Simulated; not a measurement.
## Rock-salt ZrC, displaced supercell (64 atoms): support functions against a reference

Wanted: errors and times of a linear-scaling basis for rock-salt ZrC, displaced supercell (64 atoms). A setting counts as converged where the r.m.s. difference of forces stays under 1 % of the r.m.s. force.

Method: Kohn-Sham DFT, PBE, PAW (set soft_2), plane waves.

### 1. The structure

The cell holds 64 atoms: 32 Zr and 32 C. Its edges and angles: a = 9.396 Å, b = 9.396 Å, c = 9.396 Å, α = 90.0°, β = 90.0°, γ = 90.0°. It derives from ZrC (rock-salt), repeated 2×2×2. Rock-salt ZrC (a = 4.698 Å), 2 x 2 x 2 conventional cells; every coordinate displaced by a Gaussian of 0.02 Å.

### 2. Plane-wave single point

This run is the reference for what follows, at a cutoff of 420 eV.

input.yaml reads:

```yaml
crystal:
  lattice:
    - [9.396, 0.0, 0.0]
    - [0.0, 9.396, 0.0]
    - [0.0, 0.0, 9.396]
  atoms:
    - { symbol: Zr, position: [0.99844, 0.00493, 0.99967] }
    - { symbol: C, position: [0.24771, 0.00325, 0.99952] }
    - { symbol: Zr, position: [0.00234, 0.2511, 0.25261] }
    - { symbol: C, position: [0.24815, 0.24707, 0.2486] }
    - { symbol: Zr, position: [0.24874, 0.99738, 0.25053] }
    - { symbol: C, position: [0.00129, 0.00348, 0.2515] }
    - { symbol: Zr, position: [0.24922, 0.25084, 0.99696] }
    - { symbol: C, position: [0.00387, 0.25091, 0.9994] }
    - { symbol: Zr, position: [0.99928, 0.99835, 0.49921] }
    - { symbol: C, position: [0.2547, 0.99844, 0.50241] }
    - { symbol: Zr, position: [0.99973, 0.24789, 0.75098] }
    - { symbol: C, position: [0.24619, 0.2497, 0.74705] }
    - { symbol: Zr, position: [0.25457, 0.00621, 0.75043] }
    - { symbol: C, position: [0.99901, 0.00175, 0.74953] }
    - { symbol: Zr, position: [0.25023, 0.25142, 0.49858] }
    - { symbol: C, position: [0.99943, 0.25011, 0.50179] }
    - { symbol: Zr, position: [0.0007, 0.49795, 0.99819] }
    - { symbol: C, position: [0.25134, 0.49895, 0.99416] }
    - { symbol: Zr, position: [0.00129, 0.75157, 0.25079] }
    - { symbol: C, position: [0.25073, 0.74827, 0.25385] }
    - { symbol: Zr, position: [0.24999, 0.5018, 0.2541] }
    - { symbol: C, position: [0.99973, 0.50091, 0.25147] }
    - { symbol: Zr, position: [0.24981, 0.75086, 0.99724] }
    - { symbol: C, position: [0.00261, 0.75077, 0.00061] }
    - { symbol: Zr, position: [0.99917, 0.50333, 0.50434] }
    - { symbol: C, position: [0.24689, 0.50447, 0.49429] }
    - { symbol: Zr, position: [0.00058, 0.75107, 0.75113] }
    - { symbol: C, position: [0.24903, 0.74929, 0.75075] }
    - { symbol: Zr, position: [0.25204, 0.50206, 0.75165] }
    - { symbol: C, position: [0.99975, 0.49879, 0.75186] }
    - { symbol: Zr, position: [0.25057, 0.75126, 0.49793] }
    - { symbol: C, position: [0.00052, 0.75174, 0.49832] }
    - { symbol: Zr, position: [0.50109, 0.00114, 0.99969] }
    - { symbol: C, position: [0.74908, 0.00045, 0.00274] }
    - { symbol: Zr, position: [0.49853, 0.25316, 0.2485] }
    - { symbol: C, position: [0.7521, 0.25222, 0.25] }
    - { symbol: Zr, position: [0.74722, 0.99959, 0.24937] }
    - { symbol: C, position: [0.50125, 0.0027, 0.25078] }
    - { symbol: Zr, position: [0.7513, 0.24872, 0.99927] }
    - { symbol: C, position: [0.50159, 0.24756, 0.9991] }
    - { symbol: Zr, position: [0.50197, 0.99945, 0.49826] }
    - { symbol: C, position: [0.7504, 0.9976, 0.50126] }
    - { symbol: Zr, position: [0.50098, 0.25054, 0.74987] }
    - { symbol: C, position: [0.75102, 0.24955, 0.74964] }
    - { symbol: Zr, position: [0.74868, 0.99599, 0.75044] }
    - { symbol: C, position: [0.49761, 0.00027, 0.75036] }
    - { symbol: Zr, position: [0.7507, 0.24983, 0.50549] }
    - { symbol: C, position: [0.50243, 0.24746, 0.50274] }
    - { symbol: Zr, position: [0.50113, 0.49956, 0.99902] }
    - { symbol: C, position: [0.74902, 0.50361, 0.00043] }
    - { symbol: Zr, position: [0.50246, 0.75224, 0.25107] }
    - { symbol: C, position: [0.75094, 0.74761, 0.2506] }
    - { symbol: Zr, position: [0.74724, 0.49961, 0.25088] }
    - { symbol: C, position: [0.49838, 0.49446, 0.2508] }
    - { symbol: Zr, position: [0.75119, 0.7493, 0.99722] }
    - { symbol: C, position: [0.50226, 0.74892, 0.99646] }
    - { symbol: Zr, position: [0.49945, 0.50334, 0.49807] }
    - { symbol: C, position: [0.75128, 0.50181, 0.50117] }
    - { symbol: Zr, position: [0.50138, 0.74694, 0.75073] }
    - { symbol: C, position: [0.74912, 0.74734, 0.74717] }
    - { symbol: Zr, position: [0.75349, 0.50111, 0.74871] }
    - { symbol: C, position: [0.49609, 0.49821, 0.75053] }
    - { symbol: Zr, position: [0.74658, 0.74985, 0.50304] }
    - { symbol: C, position: [0.49774, 0.7506, 0.50073] }
kpoints:
  mp_grid: { grid: [2, 2, 2] }
hamiltonian:
  xc: pbe
scf:
  occupations: { method: gaussian, width: 0.025 }
output:
  forces: true
  stress: true
  populations: true
  dos:
    method: { smearing: { sigma: 0.1 } }
    de: 0.1
    projected: { site_lists: { C: [C], Zr: [Zr] } }
  eigenvalues: true
  write_density: true
  write_potential: true
  volumetric_format: npy
```

Started as:

```sh
> dft run input.yaml --threads 4 --pin off --max-ram 8192MiB --backend cpu --events-out ev --progress --plain --runs-dir out
```

Numbers of over 12 decimals in the logs are rounded to 6 here.

Output:

```text
Engine: dft, aarch64-unknown-linux-gnu
Pseudopotentials: kind: paw
Pseudopotential: Zr, paw, valence charge 12, recommended cutoff 420 eV (normal), Zr.paw
Pseudopotential: C, paw, valence charge 4, recommended cutoff 420 eV (normal), C.paw
[... 5 lines on functional and potentials left out ...]
Crystal: 64 atoms, lattice volume = 829.524 Å³
Basis set: ecut = 420 eV, 16279 PW (Γ), exchange–correlation on 128×128×128 points (8 copies of the dense FFT grid, shifted against one another)
Bands: 320, of which v1, the nominal top of the filled ones, is band 256 counted from 1 (255 counted from 0)
Symmetry: 1 space group operations
Space group: P1 (ITA 1), of the structure as read, at distance tolerance 9.4e-5 Å
k-points: 8
[... 5 lines on functional and potentials left out ...]
Initial density: superposition of atomic densities (neutral atoms: chi_scale 0, normalization atom), corrected by the library's trained network
Initial wavefunctions: pseudopotential atomic-orbital guess
Functional: x = pbe(κ = 0.804, μ = 0.219515), c = pbe(β = 0.066725)
SCF iter   1: F=—  HF=-141968.069149 eV  |F-HF|=—  |Δ(HF+E_count)|=         —  Δρ=1.48e-3  dr2=4.40e-2  ethr=1.77e-3  ⟨swp⟩=4.5  Hψ=8582  notcnv=0  defer=156
preconditioner: auto → Kerker (q_TF=auto, 2.517 Å⁻¹)  [metal: Δε(μ)=0.019 eV  Ē_g=16.571 eV  σ=0.025 eV  W_gap=0.42  n_scr=250 (ndim 8)  ℏωp=27.3 eV  f_vac=0.000  D(μ)=37.46/eV (n_scr^D=340)]
SCF iter   2: F=—  HF=-141968.040894 eV  |F-HF|=—  |Δ(HF+E_count)|=   2.83e-2  Δρ=7.10e-4  dr2=1.43e-2  ethr=8.59e-6  ⟨swp⟩=2.0  Hψ=4157  notcnv=0  defer=310
SCF iter   3: F=—  HF=-141968.040468 eV  |F-HF|=—  |Δ(HF+E_count)|=   4.26e-4  Δρ=1.75e-4  dr2=9.25e-4  ethr=2.79e-6  ⟨swp⟩=2.0  Hψ=2498  notcnv=0  defer=310
SCF iter   4: F=—  HF=-141968.040370 eV  |F-HF|=—  |Δ(HF+E_count)|=   9.81e-5  Δρ=6.78e-5  dr2=1.20e-4  ethr=1.81e-7  ⟨swp⟩=2.0  Hψ=2603  notcnv=0  defer=310
SCF iter   5: F=—  HF=-141968.040343 eV  |F-HF|=—  |Δ(HF+E_count)|=   2.66e-5  Δρ=1.53e-5  dr2=5.21e-6  ethr=2.35e-8  ⟨swp⟩=2.0  Hψ=2804  notcnv=0  defer=310
SCF iter   6: F=—  HF=-141968.042650 eV  |F-HF|=—  |Δ(HF+E_count)|=   2.31e-3  Δρ=9.30e-6  dr2=5.13e-7  ethr=1.02e-9  ⟨swp⟩=2.0  Hψ=4186  notcnv=0  defer=310
SCF iter   7: F=-141968.042651 eV  HF=-141968.042651 eV  |F-HF|=1.27e-8  |Δ(HF+E_count)|=   3.74e-8  Δρ=1.77e-6  dr2=2.52e-8  ethr=1.95e-11  ⟨swp⟩=14.0  Hψ=17312  notcnv=0
SCF 1 converged in 7 iterations: F = -141968.042651 eV  dr2 = 2.52e-8
  greatest PAW one-centre occupation: 0.996 electrons in one spin orbital (limit 2), on the Zr atom at site 10 (counted from 0), in its partial waves of l = 0
SCF converged after 7 iterations
Free energy (F): -141968.042651 eV
Harris-Foulkes:  -141968.042651 eV  (|F-HF|=1.27e-8)
Internal energy: -141968.028283 eV  (E = F + TS)
E sigma→0 (E₀):  -141968.035467 eV
Entropy (-TS):   -0.014368 eV (-0.224 meV/atom)
Fermi energy:    14.825859 eV
--- Per-component energies (eV) ---
  E_band       = -1547.631317
  E_kinetic    = 13524.895181
  E_local      = -19029.854381  (includes V_loc(G=0)·N_el)
  E_nonlocal   = 3342.823645
  E_hartree    = 5719.888575
  E_xc         = -6767.661975
  E_vxc        = -8091.291623  (∫ρ·V_xc dr)
  E_paw        = -97664.570776  (= ΣΔE_a)
  E_vpaw       = -2733.979059  (= ΣTr[D̂ρ^β])
  E_aug_tail   = 0.001040  (compensation charges beyond the density's cutoff)
  E_ewald      = -41093.549592
  E_smearing   = -0.014368  (= −TS)
  E_closure    = -0.000000  (closes the sum)
  Σ components = -141968.042651   (vs F -141968.042651, Δ=0.00e0)
--- Forces (eV/Å), atoms counted from 1 ---
  atom   1  Zr     0.28785530    -0.77441828     0.07927363
  atom   2  C      0.24897527    -0.24224649     0.06526837
  atom   3  Zr    -0.47668332     0.08034046    -0.13029378
  atom   4  C      0.22920888     0.32915224     0.21895628
  atom   5  Zr     0.29144419     0.53261962    -0.14661307
  atom   6  C     -0.11367687    -0.31158743    -0.08402521
  atom   7  Zr     0.23629821    -0.02264722     0.43917145
  atom   8  C     -0.41368077    -0.01156361     0.07341667
  atom   9  Zr     0.08782831     0.21408413     0.27813722
  atom  10  C     -0.46252522     0.36504150    -0.34492864
  atom  11  Zr     0.04233628     0.22929800    -0.33140212
  atom  12  C      0.48488872     0.16298828     0.13517346
  atom  13  Zr    -0.62533400    -0.96190681    -0.20386805
  atom  14  C      0.02356542    -0.18386497     0.07411264
[...]
atom  63  Zr     0.53442497    -0.03670744    -0.62072083
  atom  64  C      0.30162741    -0.16700951    -0.16200169
  max |Σ_I F_I| component: 7.85e-6 eV/Å
--- Stress (GPa, compression-positive) ---
        1.520456       0.018596       0.003765
        0.018596       1.635842       0.030922
        0.003765       0.030922       1.632984
  P = ⅓ Tr σ = 1.5964 GPa (15.964 kbar)
--- Band table (eV; the first three rows and the last of 8) ---
  k-point 0: bands = ["-33.2115", "-33.1756", "-33.1551", "-33.1499", [... 304 levels ...], "19.1836", "19.2006", "19.2222", "19.2297", "19.3154", "19.3309", "19.3405", "19.3820", "19.3919", "19.3932", "19.3945", "19.4000"]
[...]
--- Löwdin populations: 64 sites ---
  site symbol       q [e]
     0     Zr     11.2339
     1      C      4.7229
     2     Zr     11.2370
[...]
63      C      4.7254
  spilling = 0.002679 (of n_electrons = 512.000000)
```

Run time: 2.2 min. Hardware: 4 threads of Arm Neoverse V1, shared host; peak memory 5.8 GiB.

Read from the output:

- free energy: -141968.0427 eV
- free energy per atom: -2218.2507 eV/atom
- SCF cycles: 7
- pressure: 1.596 GPa
- r.m.s. force component: 0.3045 eV/Å
- longest force: 1.165 eV/Å
- Fermi energy: 14.83 eV
- levels partly filled by over 2 per cent: 12
- spilling of the projection: 0.002679

The r.m.s. force component of 0.30 eV/Å sets the scale for the differences below.

### 3. Support functions low

The cell is solved in localised support functions. The level low gives here a grid of 48×48×48 points and a radius of 3.64 Å.

This step: Kohn-Sham DFT, PBE, PAW (set soft_2), localised support functions (low).

input.yaml, the sections that differ from step 2:

```yaml
scf:
  occupations: { method: gaussian, width: 0.025 }
  eigensolver: { kind: { support_functions: { accuracy: low } } }
  max_iter: 150
output:
  forces: true
  eigenvalues: true
# crystal, kpoints, hamiltonian: as in step 2
```

Output:

```text
Warning: scf.eigensolver.kind.support_functions: disabling space-group detection — the functions' gradient is summed over unrotated k-points, so no spatial operation reduces the k-mesh or symmetrises the density; time reversal is kept, so that k and −k are solved as one point where they differ and the mesh holds both, and exact exchange and, on two spinor components, a DFT+U term hold to it where the run has them: [...]
settings of this run that can trade accuracy for cost: scf.eigensolver.kind.support_functions; scf.eigensolver.kind.support_functions.accuracy: low [...]
[...]
Crystal: 64 atoms, lattice volume = 829.524 Å³
Basis set: ecut = 420 eV, 16279 PW (Γ), exchange–correlation on 128×128×128 points (8 copies of the dense FFT grid, shifted against one another)
Bands: 308, of which v1, the nominal top of the filled ones, is band 256 counted from 1 (255 counted from 0)
Symmetry: 1 space group operations
k-points: 8
[...]
Eigensolver: Support functions (low, 48×48×48 points, laid for a spacing of at most 0.228497 Å, radius 3.641639 Å, 2 species' potentials softened for the grid, 2 wholly corrected for its errors in the mean over positions, 2 with the egg-box correction, energy correction by stochastic trace)
[...]
SCF iter   1: F=—  HF=-141967.007541 eV  |F-HF|=—  |Δ(HF+E_count)|=         —  Δρ=9.35e-2  dr2=1.04e2  ethr=1.00e-1
[...]
SCF iter   9: F=-141968.112948 eV  HF=-141968.112948 eV  |F-HF|=2.14e-7  |Δ(HF+E_count)|=   4.87e-3  Δρ=6.03e-6  dr2=4.01e-7  ethr=5.14e-10
SCF 1 converged in 9 iterations: F = -141968.139346 eV  dr2 = 4.01e-7
[...]
SCF converged after 9 iterations
Stability not checked: this state was not tested for a lower state beside it, because the mixer in use, unlike msr1, does not test its closes by its own steps (another_mixer; see scf.mixing.algorithm and scf.lower_state_search)
Free energy (F): -141968.139346 eV
[...]
Internal energy: -141968.125049 eV  (E = F + TS)
E sigma→0 (E₀):  -141968.132197 eV
Entropy (-TS):   -0.014296 eV (-0.223 meV/atom)
Fermi energy:    14.825992 eV
[...]
--- Forces (eV/Å), atoms counted from 1 ---
  atom   1  Zr     0.28792915    -0.77463253     0.07893796
  atom   2  C      0.24826640    -0.24164266     0.06503496
  atom   3  Zr    -0.47664868     0.07982476    -0.13016632
  atom   4  C      0.22876069     0.32881790     0.21919040
  atom   5  Zr     0.29130766     0.53252649    -0.14681999
  atom   6  C     -0.11316935    -0.31107990    -0.08364843
  atom   7  Zr     0.23615994    -0.02244624     0.43847064
  atom   8  C     -0.41304219    -0.01153496     0.07333194
  atom   9  Zr     0.08692682     0.21402549     0.27805026
  atom  10  C     -0.46217605     0.36484733    -0.34453700
  atom  11  Zr     0.04243206     0.22940287    -0.33108862
  atom  12  C      0.48437824     0.16267955     0.13490333
  atom  13  Zr    -0.62403327    -0.96094788    -0.20353178
  atom  14  C      0.02358501    -0.18331992     0.07380760
[...]
atom  63  Zr     0.53348729    -0.03651399    -0.61969887
  atom  64  C      0.30095920    -0.16692655    -0.16214759
  max |Σ_I F_I| component: 6.34e-3 eV/Å
--- Band table (eV; the first three rows and the last of 8) ---
[...]
```

Wall time 2.9 min (4 threads); peak memory 3 GiB.

The program notes that the band table was not solved further than the SCF left it and it switched symmetry off.

Keys that differ from the reference: support_functions.accuracy = "low" and scf.max_iter = 150.

Forces differ from the reference by 0.53 meV/Å r.m.s., 0.17 % of their size, well within a tolerance of 1 %; the energy by -1.5 meV/atom.

### 4. Support functions medium, spacing 0.45 Å (grid laid 0.392 Å)

The grid spacing sets how fine a wave the support functions can hold. The typed value is an upper bound: the grid laid has 24×24×24 points, 0.392 Å apart at most.

This step: Kohn-Sham DFT, PBE, PAW (set soft_2), localised support functions (medium).

input.yaml, the sections that differ from step 3:

```yaml
scf:
  occupations: { method: gaussian, width: 0.025 }
  eigensolver: { kind: { support_functions: { accuracy: medium, spacing: 0.45 } } }
  max_iter: 150
# crystal, kpoints, hamiltonian, output: as in step 3
```

Output:

```text
[...]
Crystal: 64 atoms, lattice volume = 829.524 Å³
Basis set: ecut = 420 eV, 16279 PW (Γ), exchange–correlation on 128×128×128 points (8 copies of the dense FFT grid, shifted against one another)
Bands: 308, of which v1, the nominal top of the filled ones, is band 256 counted from 1 (255 counted from 0)
Symmetry: 1 space group operations
k-points: 8
[...]
Eigensolver: Support functions (medium, 24×24×24 points, laid for a spacing of at most 0.450000 Å, radius 3.641639 Å, 2 species' potentials softened for the grid, 1 wholly corrected for its errors in the mean over positions, 2 with the egg-box correction, energy correction by stochastic trace)
[...]
SCF iter   1: F=—  HF=-141942.785469 eV  |F-HF|=—  |Δ(HF+E_count)|=         —  Δρ=8.80e-2  dr2=9.19e1  ethr=1.00e-1
[...]
SCF iter  11: F=-141960.816749 eV  HF=-141960.816749 eV  |F-HF|=5.05e-7  |Δ(HF+E_count)|=   6.93e-3  Δρ=1.51e-5  dr2=1.16e-6  ethr=4.52e-11
SCF 1 converged in 11 iterations: F = -141960.915195 eV  dr2 = 1.16e-6
[...]
SCF converged after 11 iterations
[...]
Free energy (F): -141960.915195 eV
[...]
Internal energy: -141960.900931 eV  (E = F + TS)
E sigma→0 (E₀):  -141960.908063 eV
Entropy (-TS):   -0.014264 eV (-0.223 meV/atom)
Fermi energy:    14.860464 eV
[...]
--- Forces (eV/Å), atoms counted from 1 ---
  atom   1  Zr     0.28675386    -0.69236775     0.06150352
  atom   2  C     -0.09504563     0.22528201    -0.02254328
  atom   3  Zr    -0.43135340     0.06022519    -0.08388967
  atom   4  C     -0.06912603    -0.09292305     0.04242142
  atom   5  Zr     0.24229816     0.51750422    -0.14756810
  atom   6  C      0.12396756     0.16806243     0.16104898
  atom   7  Zr     0.16563629    -0.03134519     0.41030388
  atom   8  C      0.13234472     0.10938128    -0.05554909
  atom   9  Zr     0.02929643     0.15898934     0.25195153
  atom  10  C      0.16668382     0.08992099     0.01423736
  atom  11  Zr     0.05954717     0.17390384    -0.33005018
  atom  12  C     -0.06060810     0.04588969    -0.26261429
  atom  13  Zr    -0.52094394    -0.85560961    -0.21532112
  atom  14  C     -0.15743993     0.09991882     0.00973674
[...]
atom  63  Zr     0.47855424    -0.03471391    -0.54076742
  atom  64  C     -0.01790822    -0.09362736    -0.06099538
  max |Σ_I F_I| component: 2.36e-1 eV/Å
--- Band table (eV; the first three rows and the last of 8) ---
[...]
```

Wall time 1.7 min (4 threads); peak memory 1.7 GiB; 5.7 min of CPU time.

The program notes that the forces don't sum to zero within tolerance and the grid leaves an egg-box force.

Forces differ from the reference by 229 meV/Å r.m.s., 75 % of their size, far over a tolerance of 1 %; the energy by +111 meV/atom. The setting is coarser than the default on purpose.

### 5. Support functions medium, spacing 0.375 Å (grid laid 0.313 Å)

The grid spacing sets how fine a wave the support functions can hold. The typed value is an upper bound: the grid laid has 30×30×30 points, 0.313 Å apart at most.

input.yaml, the sections that differ from step 4:

```yaml
scf:
  occupations: { method: gaussian, width: 0.025 }
  eigensolver: { kind: { support_functions: { accuracy: medium, spacing: 0.375 } } }
  max_iter: 150
# crystal, kpoints, hamiltonian, output: as in step 4
```

Output:

```text
[...]
Crystal: 64 atoms, lattice volume = 829.524 Å³
Basis set: ecut = 420 eV, 16279 PW (Γ), exchange–correlation on 128×128×128 points (8 copies of the dense FFT grid, shifted against one another)
Bands: 308, of which v1, the nominal top of the filled ones, is band 256 counted from 1 (255 counted from 0)
Symmetry: 1 space group operations
k-points: 8
[...]
SCF iter   1: F=—  HF=-141964.429478 eV  |F-HF|=—  |Δ(HF+E_count)|=         —  Δρ=9.46e-2  dr2=1.04e2  ethr=1.00e-1
[...]
SCF iter   9: F=-141969.302374 eV  HF=-141969.302374 eV  |F-HF|=1.87e-7  |Δ(HF+E_count)|=   4.85e-3  Δρ=5.38e-6  dr2=3.33e-7  ethr=4.71e-10
SCF 1 converged in 9 iterations: F = -141969.341446 eV  dr2 = 3.33e-7
[...]
SCF converged after 9 iterations
[...]
Free energy (F): -141969.341446 eV
[...]
Internal energy: -141969.327191 eV  (E = F + TS)
E sigma→0 (E₀):  -141969.334318 eV
Entropy (-TS):   -0.014256 eV (-0.223 meV/atom)
Fermi energy:    14.827117 eV
[...]
--- Forces (eV/Å), atoms counted from 1 ---
  atom   1  Zr     0.24844630    -0.69235924     0.07516725
  atom   2  C      0.25027020    -0.24434367     0.06286964
  atom   3  Zr    -0.43713814     0.04991492    -0.18552986
  atom   4  C      0.23414863     0.32866002     0.20568387
  atom   5  Zr     0.31426475     0.47670378    -0.16114899
  atom   6  C     -0.10543532    -0.31530851    -0.08781197
  atom   7  Zr     0.24247377    -0.04426155     0.37477989
  atom   8  C     -0.41257036    -0.00465669     0.06790772
  atom   9  Zr     0.09099760     0.19196584     0.26771077
  atom  10  C     -0.46465601     0.35924457    -0.34628334
  atom  11  Zr     0.02909277     0.26981907    -0.35262568
  atom  12  C      0.48927912     0.18745323     0.12271246
  atom  13  Zr    -0.70734800    -0.87458500    -0.21467913
  atom  14  C      0.01967108    -0.17980872     0.07110312
[...]
atom  63  Zr     0.60667214    -0.03053983    -0.57629709
  atom  64  C      0.30371110    -0.15918866    -0.16420326
  max |Σ_I F_I| component: 4.30e-1 eV/Å
--- Band table (eV; the first three rows and the last of 8) ---
[...]
```

It took 1.7 min on 4 threads; peak memory 1.9 GiB.

Forces differ from the reference by 26 meV/Å r.m.s., 8.7 % of their size, far over a tolerance of 1 %; the energy by -20 meV/atom. The setting is coarser than the default on purpose.

[end of part 1 of 2]

[Logs are printed without paths, hosts, clocks, repeated set-up lines and the standing remarks that a program may print on its own settings, such as how far it seeks lower states.]

[Hosts, paths, dates, database ids (printed as entryN), source tags and the programs' standing remarks are cut or masked in the printed files.]
